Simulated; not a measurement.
# Stack of 1T-SnSSe under 1T-MgBr2, upper layer turned by 180° in a perpendicular field, part 2 of 2

What dipole does a perpendicular field induce in the stack of 1T-SnSSe under 1T-MgBr2, upper layer turned by 180°, and does the gap follow? A positive field points along +c.

Plane-wave DFT, PBE-D3(BJ), built-in PAW.

So far. Step 2 (Relaxation): The lattice constant a goes from 3.833 to 3.775 Å.

## (3) Atoms held, field 0, start network

A sawtooth potential applies the field, turning back in the middle of the vacuum. With the dipole correction the typed value is the field outside the slab. The induced dipole is small, so the SCF threshold is tight.

The cell differs from the one that the last finished run ended in (c 46.224 → 27.228 Å).

input.yaml

```yaml
crystal:
  lattice:
    - [3.7749322143, 0.0, 0.0]
    - [-1.8874661072, 3.2691871952, 0.0]
    - [0.0, 0.0, 27.2280156721]
  atoms:
    - { symbol: Se, position: [0.6666666667, 0.3333333333, 0.3305418988] }
    - { symbol: Sn, position: [0.0, 0.0, 0.3896800788] }
    - { symbol: S, position: [0.3333333333, 0.6666666667, 0.4429509554] }
    - { symbol: Br, position: [0.6666666667, 0.3333333333, 0.5570266393] }
    - { symbol: Mg, position: [0.3333333333, 0.6666666667, 0.6131342782] }
    - { symbol: Br, position: [0.0, 0.0, 0.6694581012] }
kpoints:
  mp_grid: { grid: [12, 12, 1] }
  band_path:
    path: [[0, 0, 0], [0.5, 0, 0], [0.33333333, 0.33333333, 0], [0, 0, 0]]
    npoints: 16
hamiltonian:
  xc: pbe
  dispersion: d3bj
scf:
  occupations: { method: fermi_dirac, width: 0.02585 }
  convergence: { dr2_threshold: 1.0e-10 }
efield:
  axis: 3
  dipole_correction: true
  ramp_position: 0.97
  ramp_width: 0.06
  amplitude: 0
output:
  dos: { projected: true, e_range: [-6, 5] }
  write_potential: true
  write_density: true
  volumetric_format: npy
  elf: true
```

The run is started by

```sh
> dft run input.yaml --threads 2 --pin off --max-ram 3072MiB --backend cpu --events-out ev --progress --plain --runs-dir out
```

Numbers of over 12 decimals in the logs are rounded to 6 here.

The log of the run:

```text
[...]
Crystal: 6 atoms, lattice volume = 336.020 Å³
Basis set: ecut = 420 eV, 6607 PW (Γ)
Bands: 36, of which v1, the nominal top of the filled ones, is band 30 counted from 1 (29 counted from 0)
Symmetry: 6 space group operations
[...]
k-points: 19 of 144 (time reversal used)
[...]
SCF iter   1: F=—  HF=-19892.554055 eV  |F-HF|=—  |Δ(HF+E_count)|=         —  Δρ=1.33e-3  dr2=5.03e-2  ethr=1.77e-3  p=0.008 e·Å  D=4.51e-3 V/Å  ΔV_dip=-0.12 eV  dr2_dipole=3.18e-4  V_vac-E_F(+/−)=5.29/5.41 eV  ⟨swp⟩=12.8  Hψ=3841  notcnv=0  defer=5
efield: sawtooth ramp at fractional position 0.9700 (set: `efield.ramp_position`, or a place that a band, a saddle search or an elastic batch's reference lends), width 0.0600; the density the first Hamiltonian is built on has a dipole p = 0.008 e·Å; the dipole correction subtracts the counter field D = 4.51e-3 V/Å, which shifts the + side's vacuum level by -0.12 eV against the − side's; the planar-averaged density in the ramp window peaks in size at 9.6e-6 e/Å³
[...]
SCF iter   2: F=—  HF=-19892.555808 eV  |F-HF|=—  |Δ(HF+E_count)|=   1.75e-3  Δρ=1.41e-3  dr2=4.87e-2  ethr=8.38e-5  p=0.015 e·Å  D=7.97e-3 V/Å  ΔV_dip=-0.22 eV  dr2_dipole=1.10e-2  V_vac-E_F(+/−)=5.42/5.64 eV  ⟨swp⟩=3.6  Hψ=1253  notcnv=0  defer=32
[...]
SCF iter  10: F=-19892.549694 eV  HF=-19892.549694 eV  |F-HF|=5.46e-11  |Δ(HF+E_count)|=  8.55e-10  Δρ=9.97e-8  dr2=8.01e-11  ethr=1.00e-12  p=-0.013 e·Å  D=-7.10e-3 V/Å  ΔV_dip=0.19 eV  dr2_dipole=1.17e-11  V_vac-E_F(+/−)=5.76/5.57 eV  ⟨swp⟩=11.9  Hψ=2282  notcnv=0
SCF 1 converged in 10 iterations: F = -19892.549694 eV  dr2 = 8.01e-11
[...]
NSCF: frozen V_eff on 49 k-points
efield: sawtooth ramp at fractional position 0.9700 (kept from the solve that this one continues, or follows in the run), width 0.0600; the density the first Hamiltonian is built on has a dipole p = -0.013 e·Å; the dipole correction subtracts the counter field D = -7.10e-3 V/Å, which shifts the + side's vacuum level by +0.19 eV against the − side's; the planar-averaged density in the ramp window peaks in size at 6.6e-6 e/Å³
[...]
SCF converged after 10 iterations
Free energy (F): -19892.549694 eV
[...]
Internal energy: -19892.549694 eV  (E = F + TS)
E sigma→0 (E₀):  -19892.549694 eV
Fermi energy:    -0.415547 eV
Dipole field:    D = -0.007096 V/Å  (p = -0.013177 e·Å, saw-weighted, corrected)
Work function:   Φ+ = 5.7587 eV   Φ− = 5.5655 eV
Levels:          The Fermi level and band energies are counted from a zero that moves with the ramp; work functions are not
[...]
--- Band table (eV; the first three rows and the last of 19) ---
  k-point 0: bands = [... 26 lower, -1.8456, -1.7815, -0.9269, -0.9269, 0.8045, 2.3500, 3.1768, 3.8734, ... 2 higher]
  k-point 1: bands = [... 26 lower, -1.9262, -1.7412, -1.3552, -0.9353, 1.1263, 2.7724, 3.3912, 3.8055, ... 2 higher]
  k-point 2: bands = [... 26 lower, -2.1381, -2.0209, -1.6693, -0.9924, 1.3774, 3.1327, 3.9451, 4.2394, ... 2 higher]
  k-point 18: bands = [... 26 lower, -2.7580, -2.6931, -1.8721, -1.6764, 1.1055, 4.2817, 4.6680, 4.7622, ... 2 higher]
```

The job ended after 61 s (2 threads of Intel Xeon at 2.50GHz (Skylake/Cascade Lake), shared host; peak memory 0.77 GiB).

Numbers from this step:

```yaml
gap_on_the_k_mesh: 1.002 eV
dipole_along_the_normal: -0.01318 e·Å
gap_along_the_path: 1.002 eV
smallest_direct_gap_along_the_path: 1.410 eV
step_between_the_vacuum_levels: 0.1932 eV
ionisation_energy_upper_face: 6.270 eV
electron_affinity_upper_face: 5.268 eV
ionisation_energy_lower_face: 6.077 eV
gap_the_smaller_of_path_and_mesh: 1.002 eV
```

Running mean over a fixed 2.7 Å (it still follows the layers) of the planar mean; the ramp of the sawtooth is left out. Electron's electrostatic potential energy less the Fermi level against z:

| z (Å) | electron's electrostatic potential energy less the Fermi level (eV) |
| --- | --- |
| 4 | 5.57 |
| 5 | 5.56 |
| 6 | 5.53 |
| 7 | 4.79 |
| 8 | 1.96 |
| 9 | -1.41 |
| 10 | -3.08 |
| 11 | -3.83 |
| 12 | -2.02 |
| 13 | 1.11 |
| 14 | 0.618 |
| 15 | -2.54 |
| 16 | -5.63 |
| 17 | -5.21 |
| 18 | -4.15 |
| 19 | -0.535 |
| 20 | 4.39 |
| 21 | 5.70 |
| 22 | 5.76 |
| 23 | 5.76 |
| 24 | 5.76 |

The density of states has structure finer than the step of the table below, so its rows give means over 0.25 eV, whole bins alone (the curve runs from -6 to 2.49 eV). Peaks (eV: height): -4.430: 12.2, -2.770: 7.59, -2.420: 8.48, -2.170: 13.1, -1.260: 12.6, 1.500: 8.19, 1.800: 7.55.

Table of density of states by energy, zero at the Fermi level of the run, which the smearing sets inside the gap; means over each step:

| energy (eV) | density of states (states/eV a cell) |
| --- | --- |
| -5.25 | 0 |
| -5.00 | 1.07 |
| -4.75 | 4.10 |
| -4.50 | 6.67 |
| -4.25 | 3.96 |
| -4.00 | 3.05 |
| -3.75 | 2.98 |
| -3.50 | 3.27 |
| -3.25 | 5.13 |
| -3.00 | 6.32 |
| -2.75 | 6.64 |
| -2.50 | 6.30 |
| -2.25 | 8.14 |
| -2.00 | 8.44 |
| -1.75 | 3.71 |
| -1.50 | 4.50 |
| -1.25 | 5.31 |
| -1.00 | 4.47 |
| -0.75 | 2.05 |
| -0.50 | 0.586 |
| -0.25 | 0 |
| 0.00 | 0 |
| 0.25 | 0 |
| 0.50 | 0.192 |
| 0.75 | 0.802 |
| 1.00 | 0.972 |
| 1.25 | 1.37 |
| 1.50 | 3.30 |
| 1.75 | 2.00 |
| 2.00 | 0 |

Projected DOS per atom over height of the atomic layer and energy from the Fermi level. Layers: Se Sn S Br Mg Br from below.

Ten even steps from '0' (0.00 states/eV) to '9' (3.16 states/eV), each cell a mean:
```
000000
010000
222000
111000
000000
000000
000000
100000
502000
807000
304202
101909
102808
213506
223505
112202
111202
111505
112413
000000
000000
000000
```
Columns: height of the atomic layer (Å) from 9 to 18.2 (not evenly spaced); rows upwards: energy from the Fermi level (eV) from -5.96 to 2.41.

Electronic bands along the path, in eV, zero at the Fermi level of the run, which the smearing sets inside the gap:

| point | band 27 | band 28 | band 29 | band 30 | band 31 | band 32 | band 33 | band 34 |
| --- | --- | --- | --- | --- | --- | --- | --- | --- |
| Γ | -1.43 | -1.37 | -0.51 | -0.51 | 1.22 | 2.77 | 3.59 | 4.29 |
| halfway | -2.00 | -1.73 | -1.23 | -0.68 | 1.47 | 3.78 | 4.68 | 5.17 |
| M | -2.19 | -1.98 | -1.25 | -0.92 | 0.49 | 3.68 | 3.99 | 5.06 |
| halfway | -2.32 | -2.20 | -1.39 | -1.21 | 1.22 | 4.41 | 4.87 | 5.00 |
| K | -2.34 | -2.28 | -1.46 | -1.26 | 1.52 | 4.70 | 5.08 | 5.18 |
| halfway | -2.14 | -1.83 | -1.48 | -0.95 | 1.77 | 4.42 | 4.73 | 5.01 |
| Γ | -1.43 | -1.37 | -0.51 | -0.51 | 1.22 | 2.77 | 3.59 | 4.29 |

ELF in the ca plane at fractional y = 0.000, with atoms of Sn and Br within 0.2 Å of it. It is the smooth field of the valence electrons, not physical close to the nuclei.

Ten even steps from '0' (0.00) to '9' (0.89), each cell a mean:
```
00000000000000001220002210000000000015883049
00000000000001123332222321100001221113899899
00000000000023455542223554310025665311589998
00000000000246777653225677620147888620245543
00000000001357887752125788730158999620011100
00000000001257777752125777620158998620123221
00000000000135666643224666410036777411468876
00000000000012334432223343200013443112799999
00000000000000012221012221000000000014896479
00000000000000001220002210000000000015871039
```
Columns run along c (16.0 Å, from fractional 0.12 to 0.71 of the cell), rows up along a (3.8 Å). Atoms in or near the plane, at fractional coordinates: Sn at (0.39, 0.00), Br at (0.67, 0.00).

Electrostatic potential energy in the ca plane at fractional y = 0.000, with atoms of Sn and Br within 0.2 Å of it. With pseudopotentials it is smooth inside the atoms' cores, unlike the true potential.

Ten even steps from '0' (-16 eV) to '9' (5 eV), each cell a mean:
```
99999999999999999998740799116899999999998871
99999999999999999998861021047899999999988875
99999999999999999988775312478899999988887777
99999999999999999987677767777789999877776667
99999999999999999876567888876789999876666567
99999999999999999976667777777789999876666667
99999999999999999987776545677899999887777777
99999999999999999998863000267899999998888876
99999999999999999998850375037899999999998873
99999999999999999998730999316899999999999861
```
Columns run along c (16.0 Å, from fractional 0.07 to 0.65 of the cell; values clipped at the 3rd and 97th percentile), rows up along a (3.8 Å). Atoms in or near the plane, at fractional coordinates: Sn at (0.39, 0.00).

Valence density in the ca plane at fractional y = 0.000, with atoms of Sn and Br within 0.2 Å of it. It is the smooth field of the valence electrons, not physical close to the nuclei.

Ten steps, logarithmic in the rise over the least value, from '0' (0 e/Å³) to '9' (13 e/Å³), each cell a mean:
```
00011369974100000000000012443443100000000000
00011246642110000000000012344442100000000000
00112223322211000011111111233321000000000000
01222221122221100012222111111110000000000000
01222211112222100112332110010000000000000000
01222211112221100012322111111100000000000000
01122222222221000011221111122211000000000000
00111234432110000001111011234432100000000000
00011357863110000000000012344443100000000000
00011379974100000000000012442343100000000000
```
Columns run along c (16.0 Å, from fractional 0.29 to 0.88 of the cell), rows up along a (3.8 Å). Atoms in or near the plane, at fractional coordinates: Sn at (0.39, 0.00), Br at (0.67, 0.00).

The gap is 1.00 eV, with the valence edge 6.27 eV and the conduction edge 5.27 eV under the upper vacuum level.

## (4) Atoms held, field 0.1 V/Å

Changes to input.yaml since step 3:

```diff
@@ -26,7 +26,6 @@
   dipole_correction: true
-  ramp_position: 0.97
-  ramp_width: 0.06
-  amplitude: 0
+  ramp_position: 0.9596
+  ramp_width: 0.0808
+  amplitude: 0.1
 output:
-  dos: { projected: true, e_range: [-6, 5] }
   write_potential: true
@@ -34,2 +33 @@
   volumetric_format: npy
-  elf: true
```

The log of the run:

```text
[...]
Crystal: 6 atoms, lattice volume = 336.020 Å³
Basis set: ecut = 420 eV, 6607 PW (Γ)
Bands: 36, of which v1, the nominal top of the filled ones, is band 30 counted from 1 (29 counted from 0)
Symmetry: 6 space group operations
[...]
k-points: 19 of 144 (time reversal used)
[...]
k-point 0: bands = [... 26 lower, -1.8355, -1.8350, -1.0192, -1.0192, 0.7197, 2.2619, 3.2571, 3.7888, ... 2 higher]
  k-point 1: bands = [... 26 lower, -1.8666, -1.7880, -1.4440, -1.0264, 1.0410, 2.6846, 3.4428, 3.7413, ... 2 higher]
  k-point 2: bands = [... 26 lower, -2.2202, -1.9534, -1.7249, -1.0818, 1.2920, 3.0446, 3.9727, 4.1819, ... 2 higher]
  k-point 18: bands = [... 26 lower, -2.7161, -2.6103, -1.9511, -1.7617, 1.0197, 4.2668, 4.5885, 4.7523, ... 2 higher]
[key lines of the parts left out:]
SCF converged after 13 iterations
Free energy (F): -19892.551609 eV
Fermi energy:    -0.503361 eV
Dipole field:    D = 0.027740 V/Å  (p = 0.051513 e·Å, saw-weighted, corrected)
```

Run time: 68 s. Hardware: 2 threads; peak memory 0.69 GiB.

The dipole is 0.0515 e·Å, 0.0647 e·Å from its value without field, and the gap 1.010 eV.

## (5) Atoms held, field -0.1 V/Å

Changes to input.yaml since step 4:

```diff
@@ -28,3 +28,3 @@
   ramp_width: 0.0808
-  amplitude: 0.1
+  amplitude: -0.1
 output:
```

The log of the run:

```text
[...]
Crystal: 6 atoms, lattice volume = 336.020 Å³
Basis set: ecut = 420 eV, 6607 PW (Γ)
Bands: 36, of which v1, the nominal top of the filled ones, is band 30 counted from 1 (29 counted from 0)
Symmetry: 6 space group operations
[...]
k-points: 19 of 144 (time reversal used)
[...]
k-point 0: bands = [... 26 lower, -1.7788, -1.7219, -0.8347, -0.8347, 0.8887, 2.4378, 3.0902, 3.9577, ... 2 higher]
  k-point 1: bands = [... 26 lower, -1.9158, -1.6852, -1.2658, -0.8443, 1.2111, 2.8596, 3.3168, 3.8804, ... 2 higher]
  k-point 2: bands = [... 26 lower, -2.0821, -2.0530, -1.6075, -0.9030, 1.4625, 3.2176, 3.8769, 4.3182, ... 2 higher]
  k-point 18: bands = [... 26 lower, -2.8013, -2.7763, -1.7929, -1.5899, 1.1910, 4.2704, 4.7450, 4.7959, ... 2 higher]
[key lines of the parts left out:]
SCF converged after 12 iterations
Free energy (F): -19892.554243 eV
Fermi energy:    -0.327847 eV
Dipole field:    D = -0.041884 V/Å  (p = -0.077778 e·Å, saw-weighted, corrected)
```

Elapsed: 66 s, on 2 threads; peak memory 0.69 GiB.

The dipole is -0.0778 e·Å, -0.0646 e·Å from its value without field, and the gap 0.994 eV.

## (6) Response, atoms held

This step: plane-wave DFT, PBE-D3(BJ), built-in PAW; response to a field along the normal, atoms held.

The dipoles give the slope, and the difference of two potentials shows where the field is screened.

This step gave:

- equivalent conductor thickness p/(ε₀AE): 9.479 Å
- distance between the outer atoms: 9.228 Å

Table of dipole of the cell by applied field:

| applied field (V/Å) | dipole of the cell (e·Å) |
| --- | --- |
| -0.1000 | -0.0778 |
| 0.0000 | -0.0132 |
| 0.1000 | 0.0515 |

Local field over the applied field, running mean. From the potentials at -0.1 and 0.1 V/Å; running mean over 2.8 Å. Local field over applied field against z:

| z (Å) | local field over applied field |
| --- | --- |
| 4.5 | 0.998 |
| 5.0 | 0.995 |
| 5.5 | 0.985 |
| 6.0 | 0.959 |
| 6.5 | 0.897 |
| 7.0 | 0.784 |
| 7.5 | 0.633 |
| 8.0 | 0.468 |
| 8.5 | 0.304 |
| 9.0 | 0.175 |
| 9.5 | 0.0958 |
| 10.0 | 0.0611 |
| 10.5 | 0.0508 |
| 11.0 | 0.0692 |
| 11.5 | 0.116 |
| 12.0 | 0.190 |
| 12.5 | 0.277 |
| 13.0 | 0.349 |
| 13.5 | 0.379 |
| 14.0 | 0.370 |
| 14.5 | 0.323 |
| 15.0 | 0.268 |
| 15.5 | 0.235 |
| 16.0 | 0.222 |
| 16.5 | 0.214 |
| 17.0 | 0.216 |
| 17.5 | 0.227 |
| 18.0 | 0.252 |
| 18.5 | 0.322 |
| 19.0 | 0.445 |
| 19.5 | 0.600 |
| 20.0 | 0.753 |
| 20.5 | 0.879 |
| 21.0 | 0.953 |
| 21.5 | 0.984 |
| 22.0 | 0.995 |
| 22.5 | 0.999 |
| 23.0 | 1.000 |

The induced electron density oscillates, so the rows of the table below give means over windows of 3.12 Å about each position, cut where the curve ends. Its maxima inside the range that stand out by 2 % of the span (Å: e/Å³ per V/Å): 7.9: 0.00353, 11.2: 8.3e-4, 14.3: 0.00284, 17.3: 0.00234. Its minima: 10.1: -0.00110, 12.9: -0.00277, 16.2: -0.00233, 19.1: -0.00369.

Electrons, planar mean, per unit field. Induced electron density against z; means over each step:

z (Å), induced electron density (e/Å³ per V/Å) and a bar from the least value:
```
     5.67    0.00029 ################
     8.79    0.00131 ##############################
    11.91   -0.00088 
    15.03    0.00038 #################
    18.15   -0.00071 ##
    21.27   -0.00039 #######
```

The smaller of the gaps on the path and on the k-mesh, counted as 0 under 0.03 eV. Gap against applied field:

| applied field (V/Å) | gap (eV) |
| --- | --- |
| -0.1000 | 0.994 |
| 0.0000 | 1.00 |
| 0.1000 | 1.01 |

By hand: between -0.1 and 0.1 V/Å the dipole changes by 0.1293 e·Å, a slope of 0.6465 e·Å²/V. A perfect conductor of thickness t has p = ε₀AEt, so t = 180.95 × 0.6465 / 12.341 = 9.48 Å (e/ε₀ = 180.95 V·Å, A in Å²).

The induced dipole is that of a conductor 9.48 Å thick.

## (7) What came out

```yaml
gap_without_field: 1.00 eV
ionisation_energy_upper_face: 6.27 eV
electron_affinity_upper_face: 5.27 eV
step_between_the_vacuum_levels: 0.193 eV
equivalent_conductor_thickness_atoms_held: 9.48 Å
```

The induced dipole equals that of a perfect conductor 9.48 Å thick, while the outer atoms lie 9.23 Å apart; an out-of-plane ε follows only once a thickness t is chosen, by 1 − 1/ε = 9.48 Å / t. The two faces differ: the vacuum level above lies 0.19 eV higher than the one below. The gap stays within 0.01 eV of 1.00 eV over the fields run, up to 0.1 V/Å in size. Semilocal functionals give gaps that are too small, and excitons are not included. Spin-orbit coupling is left out, which matters for the bands of elements this heavy.

[Logs are printed without paths, hosts, clocks, repeated set-up lines and the standing remarks that a program may print on its own settings, such as how far it seeks lower states.]

[Hosts, paths, dates, database ids (printed as entryN), source tags and the programs' standing remarks are cut or masked in the printed files.]

[Maps of the electrostatic potential energy from the program leave out the sawtooth potential of an applied field or a dipole correction, so their vacuum need not be flat; planar profiles and work functions include it.]
